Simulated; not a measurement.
# ZrPbO3 (model cell, started as cubic perovskite with Zr in the octahedra): a soft mode frozen in, part 3 of 3

Aim: this structure of ZrPbO3 (model cell, started as cubic perovskite with Zr in the octahedra) is to be tested for unstable modes, and one is followed downhill.

DFT PBEsol, scalar-relativistic, plane waves, PAW; PAW set soft_1.

So far. Step 5 (Energy along the mode, all amplitudes (two of the runs …): The lowest of the steps tried is at 0.45 Å, 32.5 meV/atom below the parent; the bottom of the well need not coincide with a step. Step 7 (The new phase in its own primitive cell): The largest force component left is 0.038 meV/Å and the pressure is 0.007 GPa, within the tolerances set. The cell now holds 13.93 Å³/atom. The relaxed cell has a = 5.774, c = 8.359 Å (conventional setting).

## Step 8: Modes of the new phase, k-mesh 8×8×8

A relaxed structure may still be a saddle point, so its zone-centre modes are computed. The response to a homogeneous field gives the Born charges and the dielectric tensor.

File input.yaml:

```yaml
crystal:
  lattice:
    - [-2.886963415, 2.886963415, 4.1797144722]
    - [2.886963415, -2.886963415, 4.1797144722]
    - [2.886963415, 2.886963415, -4.1797144722]
  atoms:
    - { symbol: Pb, position: [0.75, 0.25, 0.5] }
    - { symbol: Pb, position: [0.25, 0.75, 0.5] }
    - { symbol: Zr, position: [0.0, 0.0, 0.0] }
    - { symbol: Zr, position: [0.5, 0.5, 0.0] }
    - { symbol: O, position: [0.6941403426, 0.1941403426, 0.8882806852] }
    - { symbol: O, position: [0.3058596574, 0.8058596574, 0.1117193148] }
    - { symbol: O, position: [0.75, 0.75, 0.0] }
    - { symbol: O, position: [0.25, 0.25, 0.0] }
    - { symbol: O, position: [0.1941403426, 0.3058596574, 0.5] }
    - { symbol: O, position: [0.8058596574, 0.6941403426, 0.5] }
kpoints:
  mp_grid: { grid: [8, 8, 8] }
hamiltonian:
  xc: pbesol
  pseudopotentials: { kind: paw, paw: { folder: soft_1 }, xc_functional: pbe }
scf:
  occupations: { method: fixed }
output:
  eigenvalues: true
phonons:
  method: dfpt
  dielectric: true
  rigid_motions: translations
```

Launch:

```bash
> dft run input.yaml --threads 8 --pin off --max-ram 16384MiB --backend cpu --events-out ev --progress --plain --runs-dir out
```

Numbers of over 12 decimals in the logs are rounded to 6 here.

Output:

```text
[...]
Crystal: 10 atoms, lattice volume = 139.344 Å³
Basis set: ecut = 420 eV, 2717 PW (Γ), exchange–correlation on 80×80×80 points (8 copies of the dense FFT grid, shifted against one another)
Bands: 54, of which v1, the nominal top of the filled ones, is band 44 counted from 1 (43 counted from 0)
Symmetry: 16 space group operations
k-points: 260 of 512 (irreducible under 1 space group operation, time reversal used)
[...]
SCF iter   1: F=—  HF=-35148.587786 eV  |F-HF|=—  |Δ(HF+E_count)|=         —  Δρ=5.23e-2  dr2=6.38e0  ethr=3.10e-3  ⟨swp⟩=5.0  Hψ=45926  notcnv=0  defer=1871
[...]
SCF iter  11: F=-35146.519217 eV  HF=-35146.519217 eV  |F-HF|=2.18e-11  |Δ(HF+E_count)|=  1.38e-10  Δρ=2.19e-7  dr2=6.68e-11  ethr=1.00e-12  ⟨swp⟩=14.9  Hψ=97590  notcnv=0
SCF 1 converged in 11 iterations: F = -35146.519217 eV  dr2 = 6.68e-11
[...]
NSCF: frozen V_eff on 3 k-points
DFPT response loops at Γ: preconditioner auto → Resta (q_TF=auto, 2.527 Å⁻¹)  ε∞=5.4 (no band partly filled); β = 1.00, the filter's whole step (`scf.mixing.beta` (0.50) is not read by the response loops at its default; to damp them type it under 1.00, their step now; it binds the ground state too); Broyden in place of MSR1
── the response to a field inside a basis, on 8×8×8 k-points: an SCF that follows is theirs, and a resumed run solves both again ──
Bands: 45, of which v1, the nominal top of the filled ones, is band 44 counted from 1 (43 counted from 0)
k-points: 56 of 512
[...]
Eigensolver: Dense (56 Hₖ)
SCF iter   1: F=—  HF=-35146.246069 eV  |F-HF|=—  |Δ(HF+E_count)|=         —  Δρ=5.23e-4  dr2=1.05e-4  ethr=1.00e-1
[...]
SCF iter   6: F=-35146.246204 eV  HF=-35146.246204 eV  |F-HF|=6.11e-10  |Δ(HF+E_count)|=   1.85e-8  Δρ=1.27e-6  dr2=1.96e-9  ethr=1.29e-10
SCF 1 converged in 6 iterations: F = -35146.246204 eV  dr2 = 1.96e-9
[...]
SCF converged after 11 iterations
Free energy (F): -35146.519217 eV
[...]
Internal energy: -35146.519217 eV  (E = F + TS)
E sigma→0 (E₀):  -35146.519217 eV
Fermi energy:    10.342491 eV
[...]
--- Band table (eV; the first three rows and the last of 260) ---
  k-point 0: bands = [... 40 lower, 9.4698, 9.5625, 9.6367, 9.6367, 13.5024, 13.5024, 13.8373, 15.9171, ... 6 higher]
  k-point 1: bands = [... 40 lower, 9.3946, 9.5447, 9.6676, 9.6928, 13.4911, 13.7869, 14.0900, 15.5121, ... 6 higher]
  k-point 2: bands = [... 40 lower, 9.3215, 9.3670, 9.5898, 9.7276, 13.4669, 14.1891, 14.4028, 14.5663, ... 6 higher]
  k-point 259: bands = [... 40 lower, 8.9416, 9.4475, 9.4475, 10.3425, 13.8442, 13.9653, 14.4737, 14.4737, ... 6 higher]
--- Phonons (Γ-DFPT): 8 representative perturbations + reference, on 260 of 512 k-points (Σ response iterations 31) ---
  k mesh reduced under 1 symmetry operation, with k and −k counted as one. Each operation leaves every solved perturbation unchanged. A smaller set is not considered because the run solves the response to a homogeneous field
  ASR residual: 4.272e-5 → 0.000e0 eV/Å²; symmetrization residual: 6.772e-6 eV/Å²
  ASR residual per site (eV/Å²): 3.54e-5 3.54e-5 4.27e-5 4.27e-5 2.35e-5 2.35e-5 1.66e-5 1.66e-5 2.35e-5 2.35e-5
  Γ frequencies (cm⁻¹): -97.16 -97.16 -89.04 -59.12 -59.12 0.00 0.00 0.00 52.98 69.51 69.51 159.57 159.57 164.36 198.31 198.31 230.92 250.54 286.30 289.24 289.24 303.46 303.46 336.82 479.82 479.82 506.35 543.00 546.94 780.72
  ε∞ (high-frequency dielectric tensor):
        6.666849    -0.000000    -0.000000
       -0.000000     6.666849     0.000000
       -0.000000     0.000000     6.910756
  softest optical mode at Γ: -97.16 cm⁻¹; the repairs (sum rule, projections) moved no ω² at Γ by more than (2.05 cm⁻¹)²
  Born effective charges Z* (e; rows j = field, columns β = displacement):
    site 0:
         3.41209   -0.00000    0.00000
        -0.00000    3.41209    0.00000
        -0.00000   -0.00000    4.34878
    site 1:
         3.41209    0.00000   -0.00000
         0.00000    3.41209    0.00000
         0.00000    0.00000    4.34878
    site 2:
         5.94600   -0.01959    0.00000
         0.01959    5.94600   -0.00000
        -0.00000   -0.00000    5.99391
    site 3:
         5.94600    0.01959    0.00000
        -0.01959    5.94600   -0.00000
        -0.00000   -0.00000    5.99391
    site 4:
        -3.45461    1.13829   -0.00000
         1.13829   -3.45461   -0.00000
         0.00000    0.00000   -2.72591
    site 5:
        -3.45461    1.13829   -0.00000
         1.13829   -3.45461   -0.00000
        -0.00000   -0.00000   -2.72591
    site 6:
        -2.44887    0.00000    0.00000
         0.00000   -2.44887   -0.00000
        -0.00000    0.00000   -4.89087
    site 7:
        -2.44887    0.00000    0.00000
         0.00000   -2.44887   -0.00000
        -0.00000   -0.00000   -4.89087
    site 8:
        -3.45461   -1.13829    0.00000
        -1.13829   -3.45461   -0.00000
         0.00000   -0.00000   -2.72591
    site 9:
        -3.45461   -1.13829   -0.00000
        -1.13829   -3.45461   -0.00000
         0.00000    0.00000   -2.72591
  Z* charge neutrality: 2.044e-2 e pre-enforcement
  solved inside a basis spanned on kpoints, on 8×8×8 k-points, its susceptibility summed on 12×12×14: ε∞ is read to err by 3.1e-2, Z* by 2.8e-2 e (field_mesh: kpoints solves on kpoints); Z* is corrected for what the basis lacks
  optical modes at Γ without the LO–TO term, one row a degenerate level:
      ω (cm⁻¹)  modes    IR ((D/Å)²/amu)
        -97.16      2             0.0000
        -89.04      1            54.1816
        -59.12      2            66.7305
         52.98      1             0.0000
         69.51      2             0.0000
        159.57      2            42.3893
        164.36      1            37.6228
[...]
optical modes at Γ + LO–TO along q̂ = [1.0000, 0.0000, 0.0000]:
      ω (cm⁻¹)  modes    IR ((D/Å)²/amu)
[...]
optical modes at Γ + LO–TO along q̂ = [0.0000, 1.0000, 0.0000]:
      ω (cm⁻¹)  modes    IR ((D/Å)²/amu)
[...]
optical modes at Γ + LO–TO along q̂ = [0.0000, 0.0000, 1.0000]:
      ω (cm⁻¹)  modes    IR ((D/Å)²/amu)
[...]
230.92      1             0.0000
        250.54      1             0.0000
        286.30      1             0.0000
        289.24      2            12.1561
        303.46      2             0.0000
        336.82      1             0.0000
        356.13      1            21.9490
        479.82      2            74.9574
        543.00      1             0.0000
        546.94      1             0.0000
        659.79      1           111.5989
        780.72      1             0.0000
```

The job ended after 6.4 min (8 threads of Arm Neoverse V2, shared host; peak memory 7.1 GiB).

This step gave:

- sum-rule residual before enforcement: 4.27e-5 eV/Å²
- miss of the charge sum rule: 0.02044 e
- estimated error of the dielectric tensor: 0.03127
- estimated error of the Born charges: 0.02780 e
- point group: 4/mmm
- highest optical mode at the zone centre (no LO-TO term): 780.7 cm⁻¹
- lowest optical zone-centre mode: -97.16 cm⁻¹
- mean high-frequency dielectric constant: 6.748
- largest Born charge (third of the trace): 5.962 e
- top of the zone-centre spectrum with the field: 780.7 cm⁻¹

Without the LO-TO term. Patterns of degenerate modes are one choice out of their space. The modes at Γ (shares of kinetic energy by element, %) (negative means imaginary):

```
mode  frequency (cm⁻¹)  symmetry  Pb %  Zr %  O %
   1             -97.2        Eg    16     0   84
   2             -97.2        Eg    16     0   84
   3             -89.0       A2u    29     6   65
   4             -59.1        Eu    29     8   63
   5             -59.1        Eu    29     8   63
   6               0.0  acoustic    60    26   14
   7               0.0  acoustic    60    26   14
   8               0.0  acoustic    60    26   14
   9              53.0       B2g    99     0    1
  10              69.5        Eg    82     0   18
  11              69.5        Eg    82     0   18
  12             159.6        Eu    11    55   34
  13             159.6        Eu    11    55   34
  14             164.4       A2u    11    65   24
  15             198.3        Eu     0    15   85
  16             198.3        Eu     0    15   85
  17             230.9       B1u     0     0  100
  18             250.5       A1g     0     0  100
  19             286.3       A1u     0   100    0
  20             289.2        Eu     0    92    7
  21             289.2        Eu     0    92    7
  22             303.5        Eg     1     0   99
  23             303.5        Eg     1     0   99
  24             336.8       B2g     1     0   99
  25             479.8        Eu     0     3   97
  26             479.8        Eu     0     3   97
  27             506.4       A2u     0     3   97
  28             543.0       B1g     0     0  100
  29             546.9       A2g     0     0  100
  30             780.7       A2g     0     0  100
```

Displacements in mode 1 (-97.2 cm⁻¹), the largest set to 1:
```
Pb1  0.02  0.15  0.00
Pb2 -0.02 -0.15  0.00
Zr3  0.00  0.00  0.00
Zr4  0.00  0.00  0.00
O5   0.00  0.00 -0.63
O6   0.00  0.00  0.63
O7  -0.15  1.00  0.00
O8   0.15 -1.00  0.00
O9   0.00  0.00  0.47
O10  0.00  0.00 -0.47
```

Displacements in mode 5 (-59.1 cm⁻¹), the largest set to 1:
```
Pb1  0.00 -0.22  0.00
Pb2  0.00 -0.22  0.00
Zr3 -0.01  0.17  0.00
Zr4  0.01  0.17  0.00
O5   0.01  0.40  0.00
O6   0.01  0.40  0.00
O7  -0.01  1.00  0.00
O8  -0.01  1.00  0.00
O9  -0.01  0.40  0.00
O10 -0.01  0.40  0.00
```

Optical modes at the zone centre, without and with the macroscopic field of the longitudinal modes; each column is sorted by frequency, so a row need not hold one and the same mode. Modes with and without the field, by row:

```
rank among optical modes  no field (cm⁻¹)  q along (1, 0, 0) (cm⁻¹)  q along (0, 0, 1) (cm⁻¹)
                       1            -97.2                     -97.2                     -97.2
                       2            -97.2                     -97.2                     -97.2
                       3              -89                       -89                     -59.1
                       4            -59.1                     -59.1                     -59.1
                       5            -59.1                        53                        53
                       6               53                      69.5                      69.5
                       7             69.5                      69.5                      69.5
                       8             69.5                      97.8                     103.1
                       9            159.6                     159.6                     159.6
                      10            159.6                     164.4                     159.6
                      11            164.4                     183.2                     198.3
                      12            198.3                     198.3                     198.3
                      13            198.3                     230.9                     230.9
                      14            230.9                     250.5                     250.5
                      15            250.5                     272.5                     286.3
                      16            286.3                     286.3                     289.2
                      17            289.2                     289.2                     289.2
                      18            289.2                     303.5                     303.5
                      19            303.5                     303.5                     303.5
                      20            303.5                     336.8                     336.8
                      21            336.8                     355.1                     356.1
                      22            479.8                     479.8                     479.8
                      23            479.8                     506.4                     479.8
                      24            506.4                       543                       543
                      25              543                     546.9                     546.9
                      26            546.9                     627.4                     659.8
                      27            780.7                     780.7                     780.7
```

Born charge (rows field, columns displacement) (e), principal values of the symmetric part by kind of site:

| atom | atoms with these values | low | middle | high | mean |
| --- | --- | --- | --- | --- | --- |
| Pb1 | 2 | 3.41 | 3.41 | 4.35 | 3.72 |
| Zr3 | 2 | 5.95 | 5.95 | 5.99 | 5.96 |
| O5 | 4 | -4.59 | -2.73 | -2.32 | -3.21 |
| O7 | 2 | -4.89 | -2.45 | -2.45 | -3.26 |

In full for Zr3:

```
 5.95 -0.02  0.00
 0.02  5.95  0.00
 0.00  0.00  5.99
```

High-frequency dielectric tensor:

```
6.67 0.00 0.00
0.00 6.67 0.00
0.00 0.00 6.91
```

Transverse modes; imaginary modes are left out. Infrared lines, with heights relative to the strongest:

```
position (cm⁻¹)  label  relative intensity
             53    B2g                 0.0
             70     Eg                 0.0
            160     Eu                  57
            164    A2u                  50
            198     Eu                  43
            231    B1u                 0.0
            250    A1g                 0.0
            286    A1u                 0.0
            289     Eu                  16
            304     Eg                 0.0
            337    B2g                 0.0
            480     Eu                 100
            506    A2u                  57
            543    B1g                 0.0
            547    A2g                 0.0
            781    A2g                 0.0
```

Before it was imposed, the acoustic sum rule was missed by 4.3e-5 eV/Å² and the charge sum rule by 0.020 e. Small misses are needed for a sound result but don't prove that mesh and cutoff are converged. The lowest optical mode is imaginary, 97.2i cm⁻¹, so the energy falls along it.

## Step 9: What came out

| Property | Result |
| --- | --- |
| unstable mode of the parent | q = (-0.5, -0.5, -0.5), 182i cm⁻¹ |
| depth at the lowest point sampled | 32.5 meV/atom |
| largest atomic shift at that point | 0.45 Å |
| space group reached (within 0.01 Å) | I4/mcm |
| energy gained over the parent (first relaxation, on the mesh of the frozen mode) | 37.6 meV/atom |
| volume per atom, phase reached | 13.9 Å³ |
| gap on the k-mesh, phase reached | 2.05 eV |
| lowest optical zone-centre mode, phase reached | -97.2 cm⁻¹ |
| highest optical mode at the zone centre (no LO-TO term), phase reached | 781 cm⁻¹ |

Along this mode the structure falls into I4/mcm, 37.6 meV/atom below the parent. At the parent's cell the well is 32.50 meV/atom deep on the steps tried, with its lowest point at a shift of 0.45 Å. Relaxing atoms and cell changes the gain by +5.09 meV/atom against the lowest step (energies at zero smearing). The new phase still has an imaginary mode at the zone centre of its cell, so it is a saddle point on the way to a lower structure. Of the 4 patterns followed to their end from this parent, this one ends 8.74 meV/atom above the lowest, Imma. Each path keeps the symmetry of its pattern, so a lower phase may lie along a pattern not tried. The q mesh stands for a supercell only 8.3 Å across, so branches between the solved wavevectors are rough. Spin-orbit coupling is left out, which can matter for the heavy elements here. The PAW files were made for PBE and serve the other functionals too. The starting cell was built on a prototype and not taken from a measurement, so the phase need not exist.

[Logs are printed without paths, hosts, clocks, repeated set-up lines and the standing remarks that a program may print on its own settings, such as how far it seeks lower states.]

[Hosts, paths, dates, database ids (printed as entryN), source tags and the programs' standing remarks are cut or masked in the printed files.]
